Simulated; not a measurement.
# SiC/AlN/HfN: a contact from a semiconductor to a metal, part 3 of 3

Wanted: barrier heights, local density of states and T(E) for SiC/AlN/HfN. The semiconductor is SiC zinc blende(111), undoped, with its far face capped by hydrogen, and the metal is HfN rock salt(111), with AlN zinc blende(111) between them (whole bilayers). After relaxation the nearest pair at the metal is Hf–Al at 3.22 Å, at a slant. The common net has a side of 3.111 Å, which strains the semiconductor by +0.4 %, the layer between by +0.0 % and the metal by -2.9 %, against typed lattice constants near PBE's. The first steps treat the bulk crystals alone.

PBE DFT, plane waves, PAW files (the session's first sound run).

So far, transmission at the Fermi level (a spin, zone mean): step 5 (T(E) from the semiconductor into the metal, atomic planes …) 0.00242; step 6 (34 atoms, atomic planes in the barrier 6, gap between the …) 0.00158. Also channels of the lower lead: step 5 0.0278.

**7. T(E) from the semiconductor into the metal, atomic planes in the barrier 8, gap between the electrodes 12.88 Å**

System of this step: SiC/AlN/HfN. The cell holds 36 atoms: 7 C, 7 Si, 10 N, 4 Al, 7 Hf and 1 H. Cell: a = 3.111 Å, b = 3.111 Å, c = 59.958 Å, α = 90.0°, β = 90.0°, γ = 120.0°. Regions: left electrode, 14 atoms (7 C and 7 Si); barrier, 8 atoms (4 N and 4 Al); right electrode, 13 atoms (7 Hf and 6 N). Vacuum lies along c.

The input, input.yaml:

```yaml
crystal:
  lattice:
    - [3.111, 0.0, 0.0]
    - [-1.5555, 2.6942050312, 0.0]
    - [0.0, 0.0, 59.9579808115]
  atoms:
    - { symbol: C, position: [0.66666667, 0.33333333, 0.1350946094] }
    - { symbol: Si, position: [0.0, 0.0, 0.1455883957] }
    - { symbol: C, position: [0.0, 0.0, 0.1772309696] }
    - { symbol: Si, position: [0.33333333, 0.66666667, 0.1877247558] }
    - { symbol: C, position: [0.33333333, 0.66666667, 0.2193673297] }
    - { symbol: Si, position: [0.66666667, 0.33333333, 0.229861116] }
    - { symbol: C, position: [0.66666667, 0.33333333, 0.2615036899] }
    - { symbol: Si, position: [0.0, 0.0, 0.2719974761] }
    - { symbol: C, position: [0.0, 0.0, 0.3036400501] }
    - { symbol: Si, position: [0.33333333, 0.66666667, 0.3141338363] }
    - { symbol: C, position: [0.33333333, 0.66666667, 0.3457764102] }
    - { symbol: Si, position: [0.66666667, 0.33333333, 0.3562701964] }
    - { symbol: C, position: [0.66666667, 0.33333333, 0.3881325323] }
    - { symbol: Si, position: [0.0, 0.0, 0.3980353704] }
    - { symbol: "N", position: [0.0, 0.0, 0.4280658962] }
    - { symbol: Al, position: [0.33333333, 0.66666667, 0.4396271414] }
    - { symbol: "N", position: [0.33333333, 0.66666667, 0.4706003386] }
    - { symbol: Al, position: [0.66666667, 0.33333333, 0.4821904154] }
    - { symbol: "N", position: [0.66666667, 0.33333333, 0.5132650124] }
    - { symbol: Al, position: [0.0, 0.0, 0.5248550892] }
    - { symbol: "N", position: [0.0, 0.0, 0.5559296862] }
    - { symbol: Al, position: [0.33333333, 0.66666667, 0.5683701098] }
    - { symbol: Hf, position: [0.66666667, 0.33333333, 0.6129055136] }
    - { symbol: "N", position: [0.0, 0.0, 0.6357024498] }
    - { symbol: Hf, position: [0.33333333, 0.66666667, 0.6577009056] }
    - { symbol: "N", position: [0.66666667, 0.33333333, 0.6802559723] }
    - { symbol: Hf, position: [0.0, 0.0, 0.7028110389] }
    - { symbol: "N", position: [0.33333333, 0.66666667, 0.7253661056] }
    - { symbol: Hf, position: [0.66666667, 0.33333333, 0.7479211722] }
    - { symbol: "N", position: [0.0, 0.0, 0.7704762389] }
    - { symbol: Hf, position: [0.33333333, 0.66666667, 0.7930313055] }
    - { symbol: "N", position: [0.66666667, 0.33333333, 0.8155863722] }
    - { symbol: Hf, position: [0.0, 0.0, 0.8381414388] }
    - { symbol: "N", position: [0.33333333, 0.66666667, 0.8606965055] }
    - { symbol: Hf, position: [0.66666667, 0.33333333, 0.8832515721] }
    - { symbol: H, position: [0.66666667, 0.33333333, 0.1167484279] }
kpoints:
  mp_grid: { grid: [12, 12, 1] }
scf:
  occupations: { method: fermi_dirac, width: 0.1 }
  max_iter: 150
hamiltonian:
  xc: pbe
efield:
  axis: 3
  dipole_correction: true
output:
  transmission:
    kmesh: [18, 18]
    e_range: [-2.5, 2.5]
    de: 0.05
    leads: [[5, 7], [28, 30]]
  dos: { projected: true, e_range: [-6, 5], de: 0.05 }
  write_potential: true
  write_density: true
  volumetric_format: npy
```

Run with:

```
$ dft run input.yaml --threads 4 --pin off --max-ram 10240MiB --backend cpu --events-out ev --progress --plain --runs-dir out
```

Run time: 3.6 min. Hardware: 4 threads of Arm Neoverse V2, shared host; peak memory 3.3 GiB.

One spin. Transmission, zone mean against energy, zero at the Fermi level:

```
energy (eV)  transmission, zone mean
      -2.50                   3.8e-5
      -2.35                   2.2e-5
      -2.15                   6.6e-5
      -2.00                   2.2e-5
      -1.80                        0
      -1.65                        0
      -1.45                        0
      -1.30                        0
      -1.10                        0
      -0.95                        0
      -0.80                        0
      -0.60                        0
      -0.45                        0
      -0.25                        0
      -0.10                   9.8e-5
       0.00                   5.3e-4
       0.10                  0.00516
       0.25                   0.0446
       0.45                   0.0375
       0.55                   0.0251
       0.60                   0.0114
       0.80                  0.00745
       0.95                  0.00865
       1.10                   0.0118
       1.30                   0.0184
       1.45                   0.0242
       1.65                   0.0304
       1.80                   0.0332
       1.85                   0.0469
       2.00                   0.0384
       2.15                   0.0411
       2.35                   0.0562
       2.45                   0.0689
       2.50                   0.0663
```

The semiconductor's channels close between -1.50 and -0.10 eV. In the worse lead the potential repeats within 114 meV, which the program flags as too much for a lead, so a field runs through the lead, as a polar stacking gives, or the lead is short. At one or more of this run's solves the program warned of density in the dipole ramp over its bound, where dipole, forces and levels can be off.

**8. Comparing the runs**

Times are for 4 threads of Arm Neoverse V2, shared host. Results by setting:

```
no.  gap between the electrodes (Å)  potential step in the lower lead (meV)     time  memory (GiB)
  1                            7.77                                   105.6    3 min           2.9
  2                           10.33                                   114.3  3.1 min           3.1
  3                           12.88                                     114  3.6 min           3.3
```

The runs together. Table of transmission, zone mean by energy, zero at the Fermi level:

```
energy (eV)     7.77    10.33    12.88
      -2.50  0.00227   2.5e-4   3.8e-5
      -2.35  0.00182   1.7e-4   2.2e-5
      -2.25  0.00145   1.2e-4   1.5e-5
      -2.10  0.00196   2.8e-4   4.4e-5
      -1.95   6.9e-4   8.8e-5   1.3e-5
      -1.80        0        0        0
      -1.70        0        0        0
      -1.55        0        0        0
      -1.40        0        0        0
      -1.30        0        0        0
      -1.15        0        0        0
      -1.00        0        0        0
      -0.90        0        0        0
      -0.75        0        0        0
      -0.60        0        0        0
      -0.45        0        0        0
      -0.35        0        0        0
      -0.20        0        0        0
      -0.05  0.00120   6.8e-4   2.1e-4
       0.00  0.00242  0.00158   5.3e-4
       0.05  0.00409  0.00349  0.00134
       0.20   0.0251   0.0400   0.0244
       0.35   0.0337   0.0212   0.0117
       0.45   0.0369   0.0412   0.0375
       0.50   0.0465   0.0303   0.0155
       0.60   0.0347   0.0188   0.0114
       0.75   0.0266  0.00986  0.00626
       0.80   0.0472   0.0124  0.00745
       0.90   0.0320   0.0114  0.00788
       1.00   0.0449   0.0131  0.00974
       1.15   0.0290   0.0130   0.0131
       1.30   0.0330   0.0161   0.0184
       1.40   0.0349   0.0192   0.0223
       1.55   0.0477   0.0298   0.0294
       1.70   0.0530   0.0399   0.0325
       1.80   0.0531   0.0466   0.0332
       1.85   0.0721   0.0637   0.0469
       1.95   0.0564   0.0608   0.0365
       2.10   0.0676   0.0698   0.0386
       2.25   0.0766   0.0872   0.0468
       2.35    0.103    0.116   0.0562
       2.45    0.156    0.135   0.0689
       2.50    0.148    0.140   0.0663
```

**9. The first cell with another functional**

This step: PBEsol DFT, plane waves, PAW files; ballistic transmission by layer matching between semi-infinite leads.

System of this step: SiC/AlN/HfN. The cell holds 32 atoms: 7 C, 7 Si, 8 N, 2 Al, 7 Hf and 1 H. Cell: a = 3.111 Å, b = 3.111 Å, c = 54.842 Å, α = 90.0°, β = 90.0°, γ = 120.0°. Regions: left electrode, 14 atoms (7 C and 7 Si); barrier, 4 atoms (2 N and 2 Al); right electrode, 13 atoms (7 Hf and 6 N). Vacuum lies along c.

The first cell is run again with another functional of like gap, which tests the alignment more than the gap.

The input, input.yaml:

```yaml
crystal:
  lattice:
    - [3.111, 0.0, 0.0]
    - [-1.5555, 2.6942050312, 0.0]
    - [0.0, 0.0, 54.841805421]
  atoms:
    - { symbol: C, position: [0.66666667, 0.33333333, 0.1476975446] }
    - { symbol: Si, position: [0.0, 0.0, 0.1591702929] }
    - { symbol: C, position: [0.0, 0.0, 0.193764793] }
    - { symbol: Si, position: [0.33333333, 0.66666667, 0.2052375413] }
    - { symbol: C, position: [0.33333333, 0.66666667, 0.2398320414] }
    - { symbol: Si, position: [0.66666667, 0.33333333, 0.2513047898] }
    - { symbol: C, position: [0.66666667, 0.33333333, 0.2858992898] }
    - { symbol: Si, position: [0.0, 0.0, 0.2973720382] }
    - { symbol: C, position: [0.0, 0.0, 0.3319665382] }
    - { symbol: Si, position: [0.33333333, 0.66666667, 0.3434392866] }
    - { symbol: C, position: [0.33333333, 0.66666667, 0.3780337866] }
    - { symbol: Si, position: [0.66666667, 0.33333333, 0.389506535] }
    - { symbol: C, position: [0.66666667, 0.33333333, 0.4243412985] }
    - { symbol: Si, position: [0.0, 0.0, 0.4351679693] }
    - { symbol: "N", position: [0.0, 0.0, 0.4680000338] }
    - { symbol: Al, position: [0.33333333, 0.66666667, 0.480639824] }
    - { symbol: "N", position: [0.33333333, 0.66666667, 0.5145025014] }
    - { symbol: Al, position: [0.66666667, 0.33333333, 0.5281034883] }
    - { symbol: Hf, position: [0.0, 0.0, 0.5767935864] }
    - { symbol: "N", position: [0.33333333, 0.66666667, 0.6017172419] }
    - { symbol: Hf, position: [0.66666667, 0.33333333, 0.625767927] }
    - { symbol: "N", position: [0.0, 0.0, 0.6504271489] }
    - { symbol: Hf, position: [0.33333333, 0.66666667, 0.6750863709] }
    - { symbol: "N", position: [0.66666667, 0.33333333, 0.6997455929] }
    - { symbol: Hf, position: [0.0, 0.0, 0.7244048149] }
    - { symbol: "N", position: [0.33333333, 0.66666667, 0.7490640368] }
    - { symbol: Hf, position: [0.66666667, 0.33333333, 0.7737232588] }
    - { symbol: "N", position: [0.0, 0.0, 0.7983824808] }
    - { symbol: Hf, position: [0.33333333, 0.66666667, 0.8230417027] }
    - { symbol: "N", position: [0.66666667, 0.33333333, 0.8477009247] }
    - { symbol: Hf, position: [0.0, 0.0, 0.8723601467] }
    - { symbol: H, position: [0.66666667, 0.33333333, 0.1276398533] }
kpoints:
  mp_grid: { grid: [12, 12, 1] }
scf:
  occupations: { method: fermi_dirac, width: 0.1 }
  max_iter: 150
hamiltonian:
  xc: pbesol
efield:
  axis: 3
  dipole_correction: true
output:
  transmission:
    kmesh: [18, 18]
    e_range: [-2.5, 2.5]
    de: 0.05
    leads: [[5, 7], [24, 26]]
  dos: { projected: true, e_range: [-6, 5], de: 0.05 }
  write_potential: true
  write_density: true
  volumetric_format: npy
```

Elapsed: 2.9 min, on 4 threads; peak memory 2.9 GiB.

This step gave:

* free energy: -119385.7949 eV
* Fermi energy: 11.57 eV
* transmission at the Fermi level (a spin, zone mean): 0.002320
* potential step in the lower lead: 105.6 meV
* potential step in the upper lead: 25.6 meV

One spin. Transmission, zone mean against energy, zero at the Fermi level:

energy (eV), transmission, zone mean and a bar:
```
    -2.50      0.002 
    -2.35      0.002 
    -2.25      0.002 
    -2.10      0.005 #
    -1.95      0.002 
    -1.80      0.000 
    -1.70      0.000 
    -1.55      0.000 
    -1.40      0.000 
    -1.30      0.000 
    -1.15      0.000 
    -1.00      0.000 
    -0.90      0.000 
    -0.75      0.000 
    -0.60      0.000 
    -0.45      0.000 
    -0.35      0.000 
    -0.20      0.000 
    -0.05      0.001 
     0.00      0.002 
     0.05      0.004 #
     0.20      0.023 ####
     0.35      0.032 ######
     0.45      0.034 ######
     0.60      0.034 ######
     0.65      0.043 ########
     0.75      0.026 #####
     0.80      0.049 #########
     0.90      0.033 ######
     1.00      0.046 #########
     1.15      0.030 ######
     1.30      0.034 ######
     1.40      0.036 #######
     1.55      0.050 #########
     1.70      0.056 ###########
     1.80      0.056 ###########
     1.85      0.076 ##############
     1.95      0.059 ###########
     2.10      0.071 #############
     2.25      0.083 ################
     2.35      0.106 ####################
     2.50      0.159 ##############################
```

One spin. Table of open channels, zone mean by energy, zero at the Fermi level:

```
energy (eV)  lower lead  upper lead
      -2.50        1.17       0.287
      -2.35       0.972       0.324
      -2.25        0.75       0.324
      -2.10       0.620       0.417
      -1.95       0.472       0.417
      -1.80       0.361       0.528
      -1.70       0.287       0.565
      -1.55       0.157       0.620
      -1.40     0.00309       0.694
      -1.30           0       0.694
      -1.15           0       0.731
      -1.00           0       0.901
      -0.90           0       0.938
      -0.75           0       0.994
      -0.60           0        1.03
      -0.45           0        1.07
      -0.35           0        1.07
      -0.20           0        1.09
      -0.05     0.00926        1.19
       0.00      0.0278        1.22
       0.05      0.0278        1.31
       0.20      0.0648        1.35
       0.35       0.120        1.52
       0.45       0.120        1.48
       0.60       0.139         1.5
       0.75       0.176        1.57
       0.90       0.231        1.63
       1.00       0.306        1.63
       1.15       0.306        1.65
       1.30       0.343        1.52
       1.40       0.361        1.69
       1.55       0.472        1.67
       1.70       0.528        1.70
       1.80       0.528        1.69
       1.95       0.602        1.63
       2.10       0.639        1.75
       2.25       0.713        2.01
       2.35       0.806        1.92
       2.50       0.898        2.16
```

Transmission over k1 and k2. At 0.0000 eV from the Fermi level.

Ten even steps from '0' (0.000) to '9' (0.186):
```
010000000100000000
000000000000000000
000000000000000000
000000000000000000
000000000000000000
000000000000000000
000000000000000000
000000000000000000
910000000000000001
000000000000000000
000000000000000000
000000000000000000
000000000000000000
000000000000000000
000000000000000000
000000000000000000
000000000100000001
900000000900000000
```
Columns: k1 (b1) from -0.5 to 0.444; rows upwards: k2 (b2) from -0.5 to 0.444.

Projected DOS an atom over height of the atomic layer and energy from the Fermi level. Layers: H C Si C Si C Si C Si C Si C Si C Si N Al N Al Hf N Hf N Hf N Hf N Hf N Hf N Hf; projections on atoms miss part of the total, and the computed bands can run out at the top of the range; a column is the mean of 2 neighbouring layers, the last of those left over.

Ten even steps from '0' (0.00 states/eV) to '9' (1.37 states/eV), each cell a mean:
```
0111100003445452
1111111103565654
1222222225555557
1122222225444554
0111112224455555
0011101102432235
0000011102322333
0000000002222222
0000000004222223
0000000004212216
0000000002121215
0000000003111114
0000000005111012
1111100003100113
1222210012100000
2333332020000000
2433343140000000
2434334230111110
2434434541333333
2333333452544445
2222233432999998
3222222422789986
```
Columns: height of the atomic layer (Å) from 7.55 to 47.2 (not evenly spaced); rows upwards: energy from the Fermi level (eV) from -6 to 5.

The semiconductor's channels close between -1.40 and -0.10 eV. In the worse lead the potential repeats within 106 meV, which the program flags as too much for a lead, so a field runs through the lead, as a polar stacking gives, or the lead is short. At one or more of this run's solves the program warned of density in the dipole ramp over its bound, where dipole, forces and levels can be off.

**10. A repeat with changed settings**

This step: PBE DFT, plane waves, PAW files; ballistic transmission by layer matching between semi-infinite leads; changed: hamiltonian.pseudopotentials = {"kind": "paw", "source": "jth"}, scf.eigensolver.kind = "davidson", basis.precision = "f64", hamiltonian.hubbard = {"sites": [{"species": "Hf", "l": "d", "u_eff": 6.0}], "double_counting": "amf"}.

This run repeats an earlier one, its twin (the mis run, 4 atomic planes between the electrodes), with six settings changed (scf.eigensolver.kind, hamiltonian.pseudopotentials.kind, hamiltonian.pseudopotentials.source, hamiltonian.hubbard.sites, hamiltonian.hubbard.double_counting, basis.precision; files written aside). It is meant to test how the run responds to these settings. Where the input is shown as a difference, that is against the step before, not the twin.

input.yaml: that of step 9 with these lines changed.

```diff
@@ -43,4 +43,7 @@
   max_iter: 150
+  eigensolver: { kind: davidson }
 hamiltonian:
-  xc: pbesol
+  xc: pbe
+  pseudopotentials: { kind: paw, source: jth }
+  hubbard: { sites: [{ species: Hf, l: d, u_eff: 6.0 }], double_counting: amf }
 efield:
@@ -58 +61,3 @@
   volumetric_format: npy
+basis:
+  precision: f64
```

Elapsed: 13 min, on 4 threads; peak memory 7.9 GiB.

The run ended with an error after its SCF cycle had converged; no result of it is taken.

The program's message: “Error: transmission: the Hubbard projectors on the atom 24 (counted from 0) do not fall off within 12 Å along the current: a higher cutoff may end them, or hamiltonian.hubbard.projectors: atomic, whic …”

**11. Outcome**

```
valence edge of the semiconductor lead against the Fermi level, 4 planes    : -1.50 eV
conduction edge of the semiconductor lead against the Fermi level, 4 planes : -0.10 eV
valence edge of the semiconductor lead against the Fermi level, 6 planes    : -1.50 eV
conduction edge of the semiconductor lead against the Fermi level, 6 planes : -0.10 eV
valence edge of the semiconductor lead against the Fermi level, 8 planes    : -1.50 eV
conduction edge of the semiconductor lead against the Fermi level, 8 planes : -0.10 eV
valence edge of the semiconductor lead against the Fermi level, PBEsol      : -1.40 eV
conduction edge of the semiconductor lead against the Fermi level, PBEsol   : -0.10 eV
```

What this shows: The metal's Fermi level lies at the conduction edge of the semiconductor (edges at -1.50 and -0.10 eV), so no Schottky barrier is left for electrons in the semiconductor, and the layer between limits the current. The edges are read from the typed mesh and energy grid, to 0.05 eV at best; the semiconductor's potential still steps by 106 meV a period, so they depend on where the lead is cut. Adding 4 atomic planes to the layer under the metal moves the conduction edge by +0.00 eV, about one grid step or less. PBEsol moves the edges to -1.40 and -0.10 eV, 1.30 eV apart on the grid against 1.40 eV. The semiconductor is undoped and only a few nanometres thick, with its far face capped by hydrogen. A semilocal functional narrows gaps, and the two barriers add up to the gap, so their sum is too small. No spin-orbit coupling, phonons, disorder or image charges enter; the interfaces are ordered, one cell wide and lattice-matched by strain. Semilocal gaps are too small, which can bring a band edge of the barrier nearer to the Fermi level than it is.

[Logs are printed without paths, hosts, clocks, repeated set-up lines and the standing remarks that a program may print on its own settings, such as how far it seeks lower states.]

[Hosts, paths, dates, database ids (printed as entryN), source tags and the programs' standing remarks are cut or masked in the printed files.]
